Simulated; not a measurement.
# Simulated STM of 1T-GeClBr, 3 layers, AA, part 4 of 4

What would an STM show on 1T-GeClBr, 3 layers, AA at several biases?

Plane-wave DFT, r2SCAN-D4, built-in PAW (the session's first sound run).

So far, ionisation energy, upper face (eV): step 3 (images and spectra, r2SCAN-D4) 7.17; step 4 (another functional: hamiltonian.xc = "rpbe") 6.86; step 5 (another functional: hamiltonian.xc = "pbe") 6.95.

## 7. Varying the input

This step: plane-wave DFT, r2SCAN-D4, built-in PAW; Tersoff-Hamann images, but for the change named below.

Another changed input: it repeats the earlier run that gave the images with scf.occupations.method from fermi_dirac to methfessel_paxton, scf.occupations.width from 0.05 to 0.025, magnetization to spin_polarized: true and basis.xc_grid to 2; its output block differs too.

Input file input.yaml:

```yaml
crystal:
  lattice:
    - [3.9591255759, 0.0, 0.0]
    - [-1.979562788, 3.4287033255, 0.0]
    - [0.0, 0.0, 32.477074832]
  atoms:
    - { symbol: Br, position: [0.6666666667, 0.3333333333, 0.2617230783] }
    - { symbol: Ge, position: [0.0, 0.0, 0.3126690959] }
    - { symbol: Cl, position: [0.3333333333, 0.6666666667, 0.3571133275] }
    - { symbol: Br, position: [0.6666666667, 0.3333333333, 0.4522625969] }
    - { symbol: Ge, position: [0.0, 0.0, 0.5032041282] }
    - { symbol: Cl, position: [0.3333333333, 0.6666666667, 0.5477084461] }
    - { symbol: Br, position: [0.6666666667, 0.3333333333, 0.6428718591] }
    - { symbol: Ge, position: [0.0, 0.0, 0.6937657345] }
    - { symbol: Cl, position: [0.3333333333, 0.6666666667, 0.7382769217] }
kpoints:
  mp_grid: { grid: [24, 24, 1] }
hamiltonian:
  xc: r2scan
  dispersion: d4
scf:
  occupations: { method: methfessel_paxton, width: 0.025 }
  convergence: { dr2_threshold: 1.0e-09 }
  n_extra_bands: 16
efield:
  axis: 3
  dipole_correction: true
  ramp_position: 0.97
  ramp_width: 0.06
output:
  band_densities: [{ e_range: [-2.0, 0] }, { e_range: [0, 2.0] }]
  write_potential: true
  write_density: true
  volumetric_format: npy
magnetization:
  spin_polarized: true
basis:
  xc_grid: 2
```

Run with:

```console
> dft run input.yaml --threads 4 --pin off --max-ram 12288MiB --backend cpu --events-out ev --progress --plain --runs-dir out
```

Numbers of over 12 decimals in the logs are rounded to 6 here.

The log of the run:

```text
[...]
Crystal: 9 atoms, lattice volume = 440.865 Å³
Basis set: ecut = 500 eV, 11165 PW (Γ), exchange–correlation on 60×60×480 points (8 copies of the dense FFT grid, shifted against one another)
Bands: 58, of which v1, the nominal top of the filled ones, is band 42 counted from 1 (41 counted from 0)
Symmetry: 6 space group operations
[...]
k-points: 61 of 576 (time reversal used)
[...]
SCF iter   1: F=—  HF=-24545.354269 eV  |F-HF|=—  |Δ(HF+E_count)|=         —  Δρ=9.32e-3 (↑9.32e-3 ↓9.32e-3)  dr2=3.58e0  dr2_τ=2.00e-2  dr2_m=0.00e0  M=0.000 μB ∫|m|=0.000 μB  β_m=0.30  ethr=3.10e-3  p=-0.000 e·Å  D=-1.01e-8 V/Å  ΔV_dip=0.00 eV  dr2_dipole=6.28e-3  V_vac-E_F(+/−)=5.49/5.49 eV  ⟨swp⟩=8.6  Hψ=16389  notcnv=0  defer=51
[...]
spin=Collinear: Resta preconditioning applied to the charge; magnetization (m = ρ↑ − ρ↓) channel mixes plain (no charge-response kernel on spin).
SCF iter   2: F=—  HF=-24544.571437 eV  |F-HF|=—  |Δ(HF+E_count)|=   7.83e-1  S|Δr|=    0.00e0  Δρ=5.23e-3 (↑5.21e-3 ↓5.23e-3)  dr2=8.97e-1  dr2_τ=4.33e-3  dr2_m=2.03e-4  M=0.078 μB ∫|m|=0.080 μB  ethr=3.10e-3  p=-0.027 e·Å  D=-1.11e-2 V/Å  ΔV_dip=0.36 eV  dr2_dipole=1.34e-2  V_vac-E_F(+/−)=5.72/5.36 eV  ⟨swp⟩=3.1  Hψ=5410  notcnv=0  defer=427
[...]
SCF iter  17: F=-24544.624368 eV  HF=-24544.624368 eV  |F-HF|=3.64e-11  |Δ(HF+E_count)|=  3.27e-10  S|Δr|=    0.00e0  Δρ=2.30e-8 (↑2.30e-8 ↓2.30e-8)  dr2=3.65e-11  dr2_τ=8.60e-14  dr2_m=0.00e0  M=0.000 μB ∫|m|=0.000 μB  ethr=1.00e-12  p=-0.065 e·Å  D=-2.67e-2 V/Å  ΔV_dip=0.87 eV  dr2_dipole=1.72e-11  V_vac-E_F(+/−)=6.02/5.15 eV  ⟨swp⟩=4.0  Hψ=9130  notcnv=0
SCF 1 converged in 17 iterations: F = -24544.624368 eV  dr2 = 3.65e-11
[...]
this state was not tested for a lower state beside it, because cold or Methfessel-Paxton smearing, or corrected tetrahedra, fill the levels in a way that the test cannot read (fill_not_monotonic; see scf.lower_state_search)
SCF converged after 17 iterations
[...]
Magnetization: 0.0000 μB (42.0000 up, 42.0000 down)
Absolute magnetization: 0.0000 μB (∫|ρ↑−ρ↓|)
[...]
Per-site moments (μB) at R_I (Å): [(0.0, 1.163990), (0.0, 1.115151), (0.0, 1.115151), (0.0, 1.163955), (0.0, 1.115581), (0.0, 1.115581), (0.0, 1.163580), (0.0, 1.115630), (0.0, 1.115630)]
Free energy (F): -24544.624368 eV
[...]
Internal energy: -24544.624368 eV  (E = F + TS)
E sigma→0 (E₀):  -24544.624368 eV
Fermi energy:    0.050324 eV
Step filling:    the computed levels leave a gap of 2.3095 eV = 92.4 smearing widths at the electron count; against every level under it full and every level over it empty, smearing changes F+E_penalty+E_count by +0.00e0 meV and its σ→0 estimate by +0.00e0 meV
Dipole field:    D = -0.026660 V/Å  (p = -0.064955 e·Å, saw-weighted, corrected)
Work function:   Φ+ = 6.0165 eV   Φ− = 5.1507 eV
[...]
--- Band table (eV; the first three rows and the last of 122) ---
  k-point 0 ↑: bands = [... 38 lower, -2.3558, -2.2829, -1.7939, -1.3887, 1.2050, 1.5116, 1.8121, 2.4032, ... 12 higher]
  k-point 1 ↑: bands = [... 38 lower, -2.3598, -2.1717, -1.7375, -1.3596, 1.2691, 1.5723, 1.8727, 2.3917, ... 12 higher]
  k-point 2 ↑: bands = [... 38 lower, -2.3721, -1.9921, -1.6202, -1.2904, 1.4363, 1.7318, 2.0324, 2.3688, ... 12 higher]
  k-point 60 ↓: bands = [... 38 lower, -2.7702, -1.7527, -1.4385, -1.1045, 2.8720, 3.0863, 3.2468, 3.4408, ... 12 higher]
--- Band densities, each state counted as filled ---
  window                                       electrons  max residual (eV)  cut levels
  e_range: [-2, 0]                   2.717014 + 2.717014             1.3e-6           0
  e_range: [0, 2]                    0.401042 + 0.401042             5.0e-6           0
```

It took 3 min on 4 threads of Arm Neoverse V1, shared host; peak memory 3.8 GiB; 12 min of CPU time.

This step gave:

| Property | Result |
| --- | --- |
| gap on the k-mesh | 2.309 eV |
| dipole along the normal | -0.06495 e·Å |
| decay constant at -2 V | 1.524 Å⁻¹ |
| corrugation at -2 V, setpoint from 3.5 Å, polarised tip | 0.2613 Å |
| decay constant at +2 V | 1.035 Å⁻¹ |
| corrugation at +2 V, setpoint from 3.5 Å, polarised tip | 0.2579 Å |
| step between the vacuum levels | 0.8659 eV |
| ionisation energy, upper face | 7.171 eV |
| electron affinity, upper face | 4.862 eV |
| ionisation energy, lower face | 6.306 eV |

Tip height over the top atom over a1 and a2. Constant current at the density 2.428e-06 e/Å^3, sample bias -2 V.

Ten even steps from '0' (3.37 Å) to '9' (3.63 Å), each cell a mean:
```
000122345566677776665443211000
011233456677777777665543211000
112345567788888887765543211000
223456678889999887765543211111
334567788999999888765543221112
345677889999999887765433222223
456778999999999887665433222233
566788999999999877654432222334
567889999999988776554332223345
667888999999887765543322223345
677888899988877655433222223445
667788888877766544322222233445
666777777776655433222112233445
556666666665544332211112233445
455555555544433222111112223344
444444444433322222111122223333
333333333322222222222222222233
222222222222222222222222222222
111111112222233333333322222111
000001112233334444443332221110
000001122334445555544433221100
000011233445556666554433211000
```
Columns: a1 from 0 to 0.967; rows upwards: a2 from 0 to 0.967.

Tip height over the top atom over a1 and a2. Constant current at the density 6.195e-07 e/Å^3, sample bias +2 V.

Ten even steps from '_' (3.33 Å) to '@' (3.58 Å), each cell a mean:
```
@@@@@@@@%%%%%%##****++++==========++++++**####%%%%@@@@@@@@@@
@@@@@@%%%%####****++====--------====++++**####%%%%@@@@@@@@@@
@@@@%%%%####**++====----::::::----====++****##%%%%@@@@@@@@@@
%%%%%%##****++==--::::::....::::----==++****##%%%%%%@@@@@@@@
%%####**++++==--::............::----==++**####%%%%%%%%%%%%%%
####**++==----::..__________..::----==++**####%%%%%%%%%%%%%%
****++==----::..____________..::--==++++**####%%%%%%%%%%####
**++====--::..____________..::::--==++****######%%%%%%####**
++++==--::::..__________..::::--==++++**################****
++====--::::............::----==++++****################****
++====----::::::::::::::----==++++****################****++
++======--------------====++++******##################****++
++++++================++++++******####################******
**++++++++++++++++++++********########################******
**********************####################################**
############################################################
%%%%%%%%%%%%%%%%%%%%%%################################%%%%%%
%%%%%%%%%%%%%%%%%%%%%%%%##########################%%%%%%%%%%
@@@@@@@@@@@@@@%%%%%%%%##########################%%%%%%%%%%@@
@@@@@@@@@@@@@@%%%%%%########************######%%%%%%%%@@@@@@
@@@@@@@@@@@@%%%%%%######******************####%%%%%%@@@@@@@@
@@@@@@@@@@@@%%%%####******++++++++++++****####%%%%%%@@@@@@@@
```
Columns: a1 from 0 to 0.967; rows upwards: a2 from 0 to 0.967.

| quantity | this run | earlier run | difference |
| --- | --- | --- | --- |
| ionisation energy, upper face (eV) | 7.171 | 7.171 | -8.9e-5 |
| electron affinity, upper face (eV) | 4.862 | 4.862 | -7.8e-5 |
| dipole along the normal (e·Å) | -0.06495 | -0.06497 | 1.2e-5 |
| gap on the k-mesh (eV) | 2.309 | 2.309 | -1.1e-5 |
| decay constant at -2 V (Å⁻¹) | 1.524 | 1.524 | 6.3e-4 |
| corrugation at -2 V, setpoint from 3.5 Å (Å) | 0.2613 | 0.2625 | -0.0012 |
| decay constant at +2 V (Å⁻¹) | 1.035 | 1.036 | -0.0015 |
| corrugation at +2 V, setpoint from 3.5 Å (Å) | 0.2579 | 0.2432 | 0.015 |

What moves beyond 0.01 in its unit (for the dipole 0.5 % and 5e-5 e·Å, for corrugations under 0.1 Å a tenth of their size): corrugation at +2 V, setpoint from 3.5 Å (+0.0147 Å).

## 8. Summary of results

| Property | Result |
| --- | --- |
| ionisation energy, upper face | 7.17 eV |
| filled states, sample bias -2 V, setpoint the mean density at 3.5 Å | corrugation 0.26 Å, highest over Cl |
| filled states, sample bias -3 V, setpoint the mean density at 3.5 Å | corrugation 0.40 Å, highest over Cl |
| empty states, sample bias +2 V, setpoint the mean density at 3.5 Å | corrugation 0.24 Å, highest over Ge |
| empty states, sample bias +3 V, setpoint the mean density at 3.5 Å | corrugation 0.18 Å, highest over Cl |

What this shows: The bright spots lie over Cl in the filled states and over Ge or, by bias and height, over Cl in the empty states, with corrugations from 0.18 to 0.40 Å. Between 3 and 5 Å the density falls as exp(−2κz) with κ from 1.04 to 1.60 Å⁻¹, so the current drops by a factor of 7.9 to 24 per ångström. Biases count from the Fermi level of the run, which lies in the gap, so windows that don't reach a band edge give no image. The Tersoff-Hamann model takes an s-wave tip and leaves out forces between tip and sample. Spin-orbit coupling is left out.

[Logs are printed without paths, hosts, clocks, repeated set-up lines and the standing remarks that a program may print on its own settings, such as how far it seeks lower states.]

[Hosts, paths, dates, database ids (printed as entryN), source tags and the programs' standing remarks are cut or masked in the printed files.]
